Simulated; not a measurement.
# A breaking trace: apex to apex contact, between Al (111) faces with pyramids, part 7 of 8

Aim: conductance and force as the electrodes are drawn apart.

DFT PBE, plane waves, PAW; relaxation of a junction, electrodes held but for their tips (the session's first sound run).

So far, conductance of the junction (G₀): step 3 (transmission, displacement 0 Å) 0.969; step 7 (displacement 0.6 Å) 0.990; step 9 (displacement 0.9 Å) 0.826; step 11 (displacement 1.2 Å) 0.609; step 13 (displacement 1.5 Å) 0.407.

### Step 15. Transmission, displacement 1.9 Å

This step: DFT PBE, plane waves, PAW; transmission of a junction between electrodes.

The transmission is computed for this geometry in the same way.

input.yaml

```yaml
crystal:
  lattice:
    - [8.570134188, 0.0, 0.0]
    - [4.285067094, 7.4219539206, 0.0]
    - [0.0, 0.0, 25.1369467319]
  atoms:
    - { symbol: Al, position: [0.722222222, 0.722222222, 0.0] }
    - { symbol: Al, position: [0.722222222, 0.055555556, 0.0] }
    - { symbol: Al, position: [0.722222222, 0.388888889, 0.0] }
    - { symbol: Al, position: [0.055555556, 0.722222222, 0.0] }
    - { symbol: Al, position: [0.0555555557, 0.0555555557, 0.0] }
    - { symbol: Al, position: [0.0555555557, 0.3888888887, 0.0] }
    - { symbol: Al, position: [0.388888889, 0.722222222, 0.0] }
    - { symbol: Al, position: [0.3888888887, 0.0555555557, 0.0] }
    - { symbol: Al, position: [0.388888889, 0.388888889, 0.0] }
    - { symbol: Al, position: [0.8333333333, 0.8333333333, 0.092791504] }
    - { symbol: Al, position: [0.833333333, 0.166666667, 0.092791504] }
    - { symbol: Al, position: [0.833333333, 0.5, 0.092791504] }
    - { symbol: Al, position: [0.166666667, 0.833333333, 0.092791504] }
    - { symbol: Al, position: [0.1666666667, 0.1666666667, 0.092791504] }
    - { symbol: Al, position: [0.166666667, 0.5, 0.092791504] }
    - { symbol: Al, position: [0.5, 0.833333333, 0.092791504] }
    - { symbol: Al, position: [0.5, 0.166666667, 0.092791504] }
    - { symbol: Al, position: [0.5, 0.5, 0.092791504] }
    - { symbol: Al, position: [0.9444444443, 0.9444444443, 0.185583008] }
    - { symbol: Al, position: [0.944444444, 0.277777778, 0.185583008] }
    - { symbol: Al, position: [0.9444444443, 0.6111111113, 0.185583008] }
    - { symbol: Al, position: [0.277777778, 0.944444444, 0.185583008] }
    - { symbol: Al, position: [0.277777778, 0.277777778, 0.185583008] }
    - { symbol: Al, position: [0.277777778, 0.611111111, 0.185583008] }
    - { symbol: Al, position: [0.6111111113, 0.9444444443, 0.185583008] }
    - { symbol: Al, position: [0.611111111, 0.277777778, 0.185583008] }
    - { symbol: Al, position: [0.611111111, 0.611111111, 0.185583008] }
    - { symbol: Al, position: [0.3875199867, 0.3875199867, 0.2711606354] }
    - { symbol: Al, position: [0.7249600266, 0.3875199867, 0.2711606354] }
    - { symbol: Al, position: [0.3875199867, 0.7249600266, 0.2711606354] }
    - { symbol: Al, position: [0.5, 0.5, 0.3534239596] }
    - { symbol: Al, position: [0.5, 0.5, 0.5537845364] }
    - { symbol: Al, position: [0.6124800133, 0.6124800133, 0.6360478606] }
    - { symbol: Al, position: [0.2750399734, 0.6124800133, 0.6360478606] }
    - { symbol: Al, position: [0.6124800133, 0.2750399734, 0.6360478606] }
    - { symbol: Al, position: [0.388888889, 0.388888889, 0.721625488] }
    - { symbol: Al, position: [0.388888889, 0.722222222, 0.721625488] }
    - { symbol: Al, position: [0.3888888887, 0.0555555557, 0.721625488] }
    - { symbol: Al, position: [0.722222222, 0.388888889, 0.721625488] }
    - { symbol: Al, position: [0.722222222, 0.722222222, 0.721625488] }
    - { symbol: Al, position: [0.722222222, 0.055555556, 0.721625488] }
    - { symbol: Al, position: [0.0555555557, 0.3888888887, 0.721625488] }
    - { symbol: Al, position: [0.055555556, 0.722222222, 0.721625488] }
    - { symbol: Al, position: [0.0555555557, 0.0555555557, 0.721625488] }
    - { symbol: Al, position: [0.5, 0.5, 0.814416992] }
    - { symbol: Al, position: [0.5, 0.833333333, 0.814416992] }
    - { symbol: Al, position: [0.5, 0.166666667, 0.814416992] }
    - { symbol: Al, position: [0.833333333, 0.5, 0.814416992] }
    - { symbol: Al, position: [0.8333333333, 0.8333333333, 0.814416992] }
    - { symbol: Al, position: [0.833333333, 0.166666667, 0.814416992] }
    - { symbol: Al, position: [0.166666667, 0.5, 0.814416992] }
    - { symbol: Al, position: [0.166666667, 0.833333333, 0.814416992] }
    - { symbol: Al, position: [0.1666666667, 0.1666666667, 0.814416992] }
    - { symbol: Al, position: [0.611111111, 0.611111111, 0.907208496] }
    - { symbol: Al, position: [0.6111111113, 0.9444444443, 0.907208496] }
    - { symbol: Al, position: [0.611111111, 0.277777778, 0.907208496] }
    - { symbol: Al, position: [0.9444444443, 0.6111111113, 0.907208496] }
    - { symbol: Al, position: [0.9444444443, 0.9444444443, 0.907208496] }
    - { symbol: Al, position: [0.944444444, 0.277777778, 0.907208496] }
    - { symbol: Al, position: [0.277777778, 0.611111111, 0.907208496] }
    - { symbol: Al, position: [0.277777778, 0.944444444, 0.907208496] }
    - { symbol: Al, position: [0.277777778, 0.277777778, 0.907208496] }
kpoints:
  mp_grid: { grid: [4, 4, 1] }
scf:
  occupations: { method: fermi_dirac, width: 0.1 }
hamiltonian:
  xc: pbe
output:
  transmission:
    leads: [[53, 0]]
    e_range: [-0.42, 0.42]
    de: 0.035
    kmesh: [4, 4]
  write_potential: true
  write_density: true
  volumetric_format: npy
```

Launch:

```
dft run input.yaml --threads 16 --pin off --max-ram 61440MiB --backend cuda --events-out ev --progress --plain --runs-dir out --max-vram 78GiB
```

Numbers of over 12 decimals in the logs are rounded to 6 here.

What it wrote:

```text
[...]
Crystal: 62 atoms, lattice volume = 1598.889 Å³
Basis set: ecut = 420 eV, 31279 PW (Γ)
Bands: 155, of which v1, the nominal top of the filled ones, is band 93 counted from 1 (92 counted from 0)
Symmetry: 12 space group operations
[...]
k-points: 4 of 16
[...]
SCF converged after 7 iterations
[...]
--- Transmission ---
  basis      : 559 plane waves across, 32 finite elements along
  points     : 4, standing for a mesh of 4 x 4
  on the GPU : 4 of these points
[...]
filled         : 9.2 meV over the level at which it is neutral
    channels       : 1.206250e1 a spin
[...]
junction   : crystal 0 to crystal 0, -0.47 to 22.34 Å
    transmission   : 2.134955e-1 a spin
[...]
resistance     : 3.8644e-2 Ω µm² beyond half of each lead's own
```

The job ended after 43 s (1 × NVIDIA GB200 with 16 threads of Arm Neoverse V2, shared host; peak memory 4.6 GiB; 5.6 min of CPU time).

The conductance is 0.209 G₀. The conductance is 0.51 times that of the last run that gave one. The lead's Hamiltonian steps by 25.5 meV, which the program calls too much for a lead. The largest term of the program's error estimate is 62 %, from the k-mesh.

### Step 16. Relaxation of the scattering region, displacement 2.4 Å

This step: DFT PBE, plane waves, PAW; relaxation of a junction, electrodes held but for their tips.

The electrodes are moved to a displacement of 2.4 Å, starting from the last relaxed geometry, with the added length put in thirds behind each tip atom and into one gap between the tips; the free atoms then relax.

The cell differs from the one that the last finished run ended in (c 25.137 → 25.637 Å).

input.yaml

```yaml
crystal:
  lattice:
    - [8.570134188, 0.0, 0.0]
    - [4.285067094, 7.4219539206, 0.0]
    - [0.0, 0.0, 25.6369467319]
  atoms:
    - { symbol: Al, position: [0.722222222, 0.722222222, 0.0] }
    - { symbol: Al, position: [0.722222222, 0.055555556, 0.0] }
    - { symbol: Al, position: [0.722222222, 0.388888889, 0.0] }
    - { symbol: Al, position: [0.055555556, 0.722222222, 0.0] }
    - { symbol: Al, position: [0.055555556, 0.055555556, 0.0] }
    - { symbol: Al, position: [0.055555556, 0.388888889, 0.0] }
    - { symbol: Al, position: [0.388888889, 0.722222222, 0.0] }
    - { symbol: Al, position: [0.388888889, 0.055555556, 0.0] }
    - { symbol: Al, position: [0.388888889, 0.388888889, 0.0] }
    - { symbol: Al, position: [0.833333333, 0.833333333, 0.090981782] }
    - { symbol: Al, position: [0.833333333, 0.166666667, 0.090981782] }
    - { symbol: Al, position: [0.833333333, 0.5, 0.090981782] }
    - { symbol: Al, position: [0.166666667, 0.833333333, 0.090981782] }
    - { symbol: Al, position: [0.166666667, 0.166666667, 0.090981782] }
    - { symbol: Al, position: [0.166666667, 0.5, 0.090981782] }
    - { symbol: Al, position: [0.5, 0.833333333, 0.090981782] }
    - { symbol: Al, position: [0.5, 0.166666667, 0.090981782] }
    - { symbol: Al, position: [0.5, 0.5, 0.090981782] }
    - { symbol: Al, position: [0.944444444, 0.944444444, 0.181963564] }
    - { symbol: Al, position: [0.944444444, 0.277777778, 0.181963564] }
    - { symbol: Al, position: [0.944444444, 0.611111111, 0.181963564] }
    - { symbol: Al, position: [0.277777778, 0.944444444, 0.181963564] }
    - { symbol: Al, position: [0.277777778, 0.277777778, 0.181963564] }
    - { symbol: Al, position: [0.277777778, 0.611111111, 0.181963564] }
    - { symbol: Al, position: [0.611111111, 0.944444444, 0.181963564] }
    - { symbol: Al, position: [0.611111111, 0.277777778, 0.181963564] }
    - { symbol: Al, position: [0.611111111, 0.611111111, 0.181963564] }
    - { symbol: Al, position: [0.387519987, 0.387519987, 0.265872162] }
    - { symbol: Al, position: [0.724960027, 0.387519987, 0.265872162] }
    - { symbol: Al, position: [0.387519987, 0.724960027, 0.265872162] }
    - { symbol: Al, position: [0.5, 0.5, 0.35303213] }
    - { symbol: Al, position: [0.5, 0.5, 0.555986088] }
    - { symbol: Al, position: [0.612480013, 0.612480013, 0.643146056] }
    - { symbol: Al, position: [0.275039973, 0.612480013, 0.643146056] }
    - { symbol: Al, position: [0.612480013, 0.275039973, 0.643146056] }
    - { symbol: Al, position: [0.388888889, 0.388888889, 0.727054655] }
    - { symbol: Al, position: [0.388888889, 0.722222222, 0.727054655] }
    - { symbol: Al, position: [0.388888889, 0.055555556, 0.727054655] }
    - { symbol: Al, position: [0.722222222, 0.388888889, 0.727054655] }
    - { symbol: Al, position: [0.722222222, 0.722222222, 0.727054655] }
    - { symbol: Al, position: [0.722222222, 0.055555556, 0.727054655] }
    - { symbol: Al, position: [0.055555556, 0.388888889, 0.727054655] }
    - { symbol: Al, position: [0.055555556, 0.722222222, 0.727054655] }
    - { symbol: Al, position: [0.055555556, 0.055555556, 0.727054655] }
    - { symbol: Al, position: [0.5, 0.5, 0.818036436] }
    - { symbol: Al, position: [0.5, 0.833333333, 0.818036436] }
    - { symbol: Al, position: [0.5, 0.166666667, 0.818036436] }
    - { symbol: Al, position: [0.833333333, 0.5, 0.818036436] }
    - { symbol: Al, position: [0.833333333, 0.833333333, 0.818036436] }
    - { symbol: Al, position: [0.833333333, 0.166666667, 0.818036436] }
    - { symbol: Al, position: [0.166666667, 0.5, 0.818036436] }
    - { symbol: Al, position: [0.166666667, 0.833333333, 0.818036436] }
    - { symbol: Al, position: [0.166666667, 0.166666667, 0.818036436] }
    - { symbol: Al, position: [0.611111111, 0.611111111, 0.909018218] }
    - { symbol: Al, position: [0.611111111, 0.944444444, 0.909018218] }
    - { symbol: Al, position: [0.611111111, 0.277777778, 0.909018218] }
    - { symbol: Al, position: [0.944444444, 0.611111111, 0.909018218] }
    - { symbol: Al, position: [0.944444444, 0.944444444, 0.909018218] }
    - { symbol: Al, position: [0.944444444, 0.277777778, 0.909018218] }
    - { symbol: Al, position: [0.277777778, 0.611111111, 0.909018218] }
    - { symbol: Al, position: [0.277777778, 0.944444444, 0.909018218] }
    - { symbol: Al, position: [0.277777778, 0.277777778, 0.909018218] }
kpoints:
  mp_grid: { grid: [2, 2, 1] }
scf:
  occupations: { method: fermi_dirac, width: 0.1 }
hamiltonian:
  xc: pbe
relax:
  constraints:
    - { sites: [0, 1, 2, 3, 4, 5, 6, 7, 8, 9, 10, 11, 12, 13, 14, 15, 16, 17, 18, 19, 20, 21, 22, 23, 24, 25, 26, 35, 36, 37, 38, 39, 40, 41, 42, 43, 44, 45, 46, 47, 48, 49, 50, 51, 52, 53, 54, 55, 56, 57, 58, 59, 60, 61] }
  f_tol: 0.05
  max_steps: 45
```

What it wrote:

```text
[...]
Crystal: 62 atoms, lattice volume = 1630.693 Å³
Basis set: ecut = 420 eV, 31879 PW (Γ), exchange–correlation on 120×120×360 points (8 copies of the dense FFT grid, shifted against one another)
Bands: 155, of which v1, the nominal top of the filled ones, is band 93 counted from 1 (92 counted from 0)
Symmetry: 12 space group operations
[...]
k-points: 2 of 4
[...]
- { symbol: Al, position: [0.388889, 0.055556, 1.4516126707922189e-10] }
    - { symbol: Al, position: [0.388889, 0.388889, 1.4516126707922189e-10] }
    - { symbol: Al, position: [0.833333, 0.833333, 0.090982] }
    - { symbol: Al, position: [0.833333, 0.166667, 0.090982] }
    - { symbol: Al, position: [0.833333, 0.500000, 0.090982] }
[...]
- { symbol: Al, position: [0.944444, 0.277778, 0.909018] }
    - { symbol: Al, position: [0.277777778, 0.611111, 0.909018] }
    - { symbol: Al, position: [0.277778, 0.944444, 0.909018] }
    - { symbol: Al, position: [0.277778, 0.277778, 0.909018] }
[key lines of the parts left out:]
SCF converged after 6 iterations
```

Run time: 2.5 s. Hardware: 1 × NVIDIA GB200 with 16 threads; peak memory 1.3 GiB.

The largest force component on a free atom ends at 0.035 eV/Å, under the limit of 0.05. The apex atoms end 5.51 Å apart.

### Step 17. The series together

Times are for 1 × NVIDIA GB200 with 16 threads of Arm Neoverse V2, shared host. Results by setting:

```
no.  displacement (Å)  energy at zero smearing less the lowest (eV)   time  memory (GiB)
  1                 0                                             0  1.8 s           1.3
  2               0.3                                        0.2563  1.9 s           1.3
  3               0.6                                        0.4704  1.6 s           1.2
  4               0.9                                        0.6122  1.7 s           1.3
  5               1.2                                        0.6927  1.8 s           1.3
  6               1.5                                        0.7332  1.7 s           1.3
  7               1.9                                        0.7544  1.9 s           1.3
  8               2.4                                        0.7564  2.5 s           1.3
```

(Part 7 of 8 ends here.)

[Logs are printed without paths, hosts, clocks, repeated set-up lines and the standing remarks that a program may print on its own settings, such as how far it seeks lower states.]

[Hosts, paths, dates, database ids (printed as entryN), source tags and the programs' standing remarks are cut or masked in the printed files.]
